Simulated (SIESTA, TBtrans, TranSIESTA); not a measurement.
# Green-function transport: 7 atomic layers of Si(001) between CoSi2(001) leads (relaxed at zero bias, lead layers held), part 2 of 4

A study of how the conductance of 7 atomic layers of Si(001) between CoSi2(001) leads (relaxed at zero bias, lead layers held) changes with the level of theory. The current runs along the third cell vector; the first and last atoms are layers of the leads.

SIESTA 5.4.2, TranSIESTA 5.4.2 and TBtrans 5.4.2; PBE, numerical atomic orbitals (DZP), PseudoDojo norm-conserving files converted to PSML; other levels are named step by step (the session's first sound run).

So far. Step 2 (Relaxation with the leads held): The path lists 10 of the run's 11 geometries; the energy of the last one is missing from the table. From the first geometry to the last the energy changes by -0.653 eV. Step 3 (The electrode): SIESTA lists orbital radii in bohr. The longest on the lead's atoms, 6.84 bohr, is 3.62 Å, so two such orbitals overlap up to 7.24 Å; the nearest atoms of layers two apart are 12.30 Å apart.

## Step 4: The junction at zero bias

This step: PBE, numerical atomic orbitals (DZP), PseudoDojo norm-conserving files converted to PSML; open system by non-equilibrium Green functions (TranSIESTA 5.4.2).

System of this step: 7 atomic layers of Si(001) between CoSi2(001) leads as built, then relaxed. The cell holds 45 atoms: 12 Co and 33 Si. Its edges and angles: a = 3.818 Å, b = 3.818 Å, c = 43.600 Å, α = 90.0°, β = 90.0°, γ = 90.0°. Regions: left electrode layer, 12 atoms (4 Co and 8 Si); scattering region, 21 atoms (4 Co and 17 Si); right electrode layer, 12 atoms (4 Co and 8 Si). The structure's axis is c.

The scattering region is made self-consistent with the leads attached; the density comes from a contour in the complex plane, and the charge is free to flow in or out.

File DEV.fdf:

```
SystemLabel DEV
NumberOfAtoms 45
NumberOfSpecies 2
%block ChemicalSpeciesLabel
  1 27 Co
  2 14 Si
%endblock ChemicalSpeciesLabel
LatticeConstant 1.0 Ang
%block LatticeVectors
  3.818377 0.000000 0.000000
  0.000000 3.818377 0.000000
  0.000000 0.000000 43.599500
%endblock LatticeVectors
AtomicCoordinatesFormat Ang
%block AtomicCoordinatesAndAtomicSpecies
  0.000000 0.000000 0.675000 1
  1.909188 0.000000 2.025000 2
  0.000000 1.909188 2.025000 2
  1.909188 1.909188 3.375000 1
  1.909188 0.000000 4.725000 2
  0.000000 1.909188 4.725000 2
  0.000000 0.000000 6.075000 1
  1.909188 0.000000 7.425000 2
  0.000000 1.909188 7.425000 2
  1.909188 1.909188 8.775000 1
  1.909188 0.000000 10.125000 2
  0.000000 1.909188 10.125000 2
  -0.000000 -0.000000 11.466255 1
  1.909188 -0.000000 12.738417 2
  0.000000 1.909188 12.767582 2
  1.909188 1.909188 14.146469 1
  1.909188 -0.000000 15.276255 2
  -0.000000 1.909188 15.506170 2
  -0.000000 -0.000001 17.033462 2
  1.909188 -0.000000 18.435185 2
  1.909188 1.909188 19.781462 2
  -0.000000 1.909188 21.123594 2
  -0.000000 -0.000001 22.466181 2
  1.909188 -0.000000 23.813214 2
  1.909188 1.909188 25.216988 2
  1.909188 0.000000 26.980542 2
  -0.000000 1.909189 26.745531 2
  -0.000000 -0.000000 28.109145 1
  1.909188 0.000000 29.526399 2
  -0.000000 1.909189 29.495550 2
  1.909189 1.909189 30.804067 1
  1.909188 -0.000000 32.172316 2
  -0.000000 1.909188 32.154388 2
  0.000000 0.000000 33.474500 1
  1.909188 0.000000 34.824500 2
  0.000000 1.909188 34.824500 2
  1.909188 1.909188 36.174500 1
  1.909188 0.000000 37.524500 2
  0.000000 1.909188 37.524500 2
  0.000000 0.000000 38.874500 1
  1.909188 0.000000 40.224500 2
  0.000000 1.909188 40.224500 2
  1.909188 1.909188 41.574500 1
  1.909188 0.000000 42.924500 2
  0.000000 1.909188 42.924500 2
%endblock AtomicCoordinatesAndAtomicSpecies
XC.Functional GGA
XC.Authors PBE
PAO.BasisSize DZP
PAO.EnergyShift 0.01 Ry
PAO.SplitNorm 0.15
Mesh.Cutoff 300 Ry
ElectronicTemperature 300 K
Spin non-polarized
MaxSCFIterations 200
SCF.MustConverge true
SCF.DM.Tolerance 0.002
SCF.H.Tolerance 0.03 eV
TS.SCF.DM.Tolerance 0.0001
TS.SCF.H.Tolerance 2.205e-04 Ry
SCF.Mixer.Method Pulay
SCF.Mixer.Weight 0.05
SCF.Mixer.History 10
WriteMullikenPop 1
%block kgrid.MonkhorstPack
  8 0 0 0.0
  0 8 0 0.0
  0 0 2 0.0
%endblock kgrid.MonkhorstPack
%block TS.Elecs
  Left
  Right
%endblock TS.Elecs
%block TS.Elec.Left
  HS ELEC.TSHS
  DM-init bulk
  chemical-potential Left
  semi-inf-direction -A3
  electrode-position 1
  bulk true
  Eta 0.0001 eV
  Out-of-core true
  tbt.Out-of-core false
%endblock TS.Elec.Left
%block TS.Elec.Right
  HS ELEC.TSHS
  DM-init bulk
  chemical-potential Right
  semi-inf-direction +A3
  electrode-position end -1
  bulk true
  Eta 0.0001 eV
  Out-of-core true
  tbt.Out-of-core false
%endblock TS.Elec.Right
%block TS.ChemPots
  Left
  Right
%endblock TS.ChemPots
%block TS.ChemPot.Left
  mu V/2
  contour.eq
    begin
      C-Left
      T-Left
    end
%endblock TS.ChemPot.Left
%block TS.Contour.C-Left
  part circle
  from -120.0 eV + V/2 to -10 kT + V/2
  points 40
  method g-legendre
%endblock TS.Contour.C-Left
%block TS.Contour.T-Left
  part tail
  from prev to inf
  points 10
  method g-fermi
%endblock TS.Contour.T-Left
%block TS.ChemPot.Right
  mu -V/2
  contour.eq
    begin
      C-Right
      T-Right
    end
%endblock TS.ChemPot.Right
%block TS.Contour.C-Right
  part circle
  from -120.0 eV - V/2 to -10 kT - V/2
  points 40
  method g-legendre
%endblock TS.Contour.C-Right
%block TS.Contour.T-Right
  part tail
  from prev to inf
  points 10
  method g-fermi
%endblock TS.Contour.T-Right
TS.Elecs.Neglect.Principal true
TS.Contours.Eq.Pole 2.5 eV
%block TS.Contours.nEq
  neq
%endblock TS.Contours.nEq
%block TS.Contour.nEq.neq
  part line
  from -|V|/2 - 5 kT to |V|/2 + 5 kT
  delta 0.02 eV
  method mid-rule
%endblock TS.Contour.nEq.neq
Diag.ParallelOverK true
SaveElectrostaticPotential true
DM.UseSaveDM true
SolutionMethod transiesta
TS.Voltage 0 eV
TS.SCF.dQ.Converge false
TS.Contours.nEq.Eta 0.005 eV
```

Started as:

```
OMP_NUM_THREADS=1 mpirun -n 4 siesta DEV.fdf > dzp.scf0.out
```

Output:

```text
[set-up: chosen lines alone; mixer, timer, moment and ruler lines and repeats of a warning are left out throughout]
                           *  WELCOME TO SIESTA  *
reinit: Reading from file DEV.fdf
reinit: System Label: DEV
Semicore shell(s) with  8 electrons included in the valence for Co
# WARNING: This information might be incomplete!
siesta: System type = bulk
initatomlists: Number of atoms, orbitals, and projectors:     45   657   810
redata: Spin configuration                          = none
redata: Mesh Cutoff                                 =   300.0000 Ry
redata: Max. number of SCF Iter                     =      200
Total number of electrons:   336.000000
siesta: k-grid: Number of k-points = 77
Electrode: Left has very few k-points in the semi-infinite direction, at least 20 is recommended.
ts: Voltage                                         =    0.0000 Volts
ts: Electronic temperature                          =  300.000000 K
ts: Solution method                                 =    BTD
ts:           >> Electrodes <<
ts: >> Left
ts:   Semi-infinite direction for electrode         = negative wrt. E3
ts:   Chemical shift                                =    0.000000 eV
ts:   Electronic temperature                        =  300.000000 K
ts:   Bulk H, S in electrode region                 =    T
ts: >> Right
ts:   Semi-infinite direction for electrode         = positive wrt. E3
ts:   Chemical shift                                =    0.000000 eV
ts:   Electronic temperature                        =  300.000000 K
ts:   Bulk H, S in electrode region                 =    T
ts:            >> Residual contour <<
ts:    Number of poles                              =   16
ts:          >> Equilibrium contour <<
 Left principal cell is perfect!
 Right principal cell is perfect!
Attempting to read DM, EDM from TSDE file... Failed...
Attempting to read DM from file... Failed...
transiesta: Initialization run using siesta
InitMesh: MESH = 40 x 40 x 480 = 768000
InitMesh: Mesh cutoff (required, used) =   300.000   303.294 Ry
[...]
iscf     Eharris(eV)        E_KS(eV)     FreeEng(eV)     dDmax    Ef(eV) dHmax(eV)
   scf:    1   -52863.207153   -53520.758224   -53520.815254  1.725602 -3.567458 72.501988
   scf:    2   -50385.170702   -52670.406551   -52670.429905  0.254160 -2.787686472.213299
   scf:    3   -54014.600401   -53662.190569   -53662.216038  0.152454 -4.022149104.067181
   scf:    4   -53765.908475   -53726.629561   -53726.655596  0.054877 -4.214764 56.470488
   scf:    5   -53721.578222   -53733.071647   -53733.099042  0.032740 -4.360368 55.309461
   scf:    6   -53770.918299   -53760.010949   -53760.036690  0.043313 -4.663206 26.135279
   scf:    7   -53753.997223   -53764.860057   -53764.892645  0.035243 -4.893770 25.492731
   scf:    8   -53768.857910   -53767.378446   -53767.409931  0.021136 -4.855652 12.682151
   scf:    9   -53766.316195   -53767.936193   -53767.966611  0.021834 -4.807085  8.491545
   scf:   10   -53768.506285   -53768.312287   -53768.343228  0.005062 -4.826917  2.869954
   scf:   11   -53768.796319   -53768.677779   -53768.711003  0.045312 -4.841436  4.006405
   scf:   12   -53768.944135   -53768.832696   -53768.866056  0.016242 -4.832169  1.147494
[... 54 further cycles ...]
ts-scf:   45   -65360.407468   -65360.401433   -65360.401433  0.000448 -4.818388  0.087700
ts-q:         D        E1        C1        E2        C2         dQ
ts-q:   134.214    98.112     1.870    98.112     1.798 -0.623E-02
ts-scf:   46   -65360.360147   -65360.380899   -65360.380899  0.001762 -4.818388  0.107177
ts-q:   134.215    98.112     1.870    98.112     1.797 -0.490E-02
ts-scf:   47   -65360.431409   -65360.406024   -65360.406024  0.001683 -4.818388  0.050868
ts-q:   134.215    98.112     1.870    98.112     1.798 -0.553E-02
ts-scf:   48   -65360.421516   -65360.413851   -65360.413851  0.000822 -4.818388  0.026302
ts-q:   134.216    98.112     1.870    98.112     1.797 -0.551E-02
ts-scf:   49   -65360.418644   -65360.416248   -65360.416248  0.001509 -4.818388  0.033417
ts-q:   134.217    98.112     1.870    98.112     1.795 -0.579E-02
ts-scf:   50   -65360.372309   -65360.394314   -65360.394314  0.000688 -4.818388  0.019441
ts-q:   134.217    98.112     1.870    98.112     1.795 -0.591E-02
ts-scf:   51   -65360.382906   -65360.388625   -65360.388625  0.000339 -4.818388  0.017494
ts-q:   134.217    98.112     1.870    98.112     1.796 -0.540E-02
ts-scf:   52   -65360.417045   -65360.402777   -65360.402777  0.000309 -4.818388  0.009995
ts-q:   134.217    98.112     1.870    98.112     1.796 -0.571E-02
ts-scf:   53   -65360.400363   -65360.401607   -65360.401607  0.000161 -4.818388  0.007968
ts-q:   134.216    98.112     1.870    98.112     1.796 -0.594E-02
ts-scf:   54   -65360.404133   -65360.402897   -65360.402897  0.000543 -4.818388  0.010278
ts-q:   134.217    98.112     1.870    98.112     1.796 -0.575E-02
ts-scf:   55   -65360.406027   -65360.404440   -65360.404440  0.000434 -4.818388  0.002974
ts-q:   134.217    98.112     1.870    98.112     1.796 -0.575E-02
ts-scf:   56   -65360.401797   -65360.403119   -65360.403119  0.000077 -4.818388  0.002334
SCF Convergence by DM+H criterion
max |DM_out - DM_in|         :     0.0000770706
max |H_out - H_in|      (eV) :     0.0023344299
     Q(TS) - Q(dev)          :    -0.0057543789
SCF cycle converged after 56 iterations
[...]
siesta: E_KS(eV) =           -53771.1701
[...]
Max    1.720814    constrained
[...]
Max    1.720814    constrained
[...]
transiesta: Charge distribution, target =    336.00000
Total charge                  [Q]  :    335.99425
Device                        [D]  :    134.21685
Left                          [E1] :    98.11210
Left                 / device [C1] :     1.86975
Right                         [E2] :    98.11210
Right                / device [C2] :     1.79554
Other                         [O]  :      1.88790
Excess charge                [dQ]  : -5.75438E-03
[...]
siesta: Final energy (eV):
siesta:  Band Struct. =   -9101.573967
siesta:       Kinetic =   23600.805851
siesta:       Hartree =   80154.629501
siesta:         Edftu =       0.000000
siesta:       Eso     =       0.000000
siesta:    Ext. field =       0.000000
siesta:         Exch. =   -9978.305236
siesta:         Corr. =    -607.343225
siesta:     Bulk bias =       0.000000
siesta:   Exch.-corr. =  -10585.648461
siesta:  Ion-electron = -184634.250518
siesta:       Ion-ion =   37693.293516
siesta:       Ekinion =       0.000000
siesta: D3 dispersion =       0.000000
siesta:         Total =  -53771.170110
ts:         E-dN  =       0.000000
ts:     Band Stru =   -3317.997115
ts:       Kinetic =    8139.203101
ts:      Ion-elec = -180761.880777
ts:         Total =  -65360.403119
siesta:         Fermi =      -4.818388
[...]
WARNING: BASIS_ENTHALPY and BASIS_HARRIS_ENTHALPY files are deprecated. They will be removed in future releases.
[...]
Job completed
Job completed
```

The job ended after 29 min (4 MPI ranks of Arm Neoverse V2, shared host; peak memory 1.8 GiB).

Numbers from this step:

```yaml
orbitals: 657
excess_charge_of_the_open_region: -0.00575 e
```

The open region is not held to a fixed charge; it ends 0.0057 electron under neutrality, which is small.

[end of part 2 of 4]

[Logs are printed without paths, hosts, clocks, repeated set-up lines and the standing remarks that a program may print on its own settings, such as how far it seeks lower states.]

[Hosts, paths, dates, database ids (printed as entryN), source tags and the programs' standing remarks are cut or masked in the printed files.]

[The hand estimate by Mott's formula is printed only where it lies within 25 % of the full integral.]
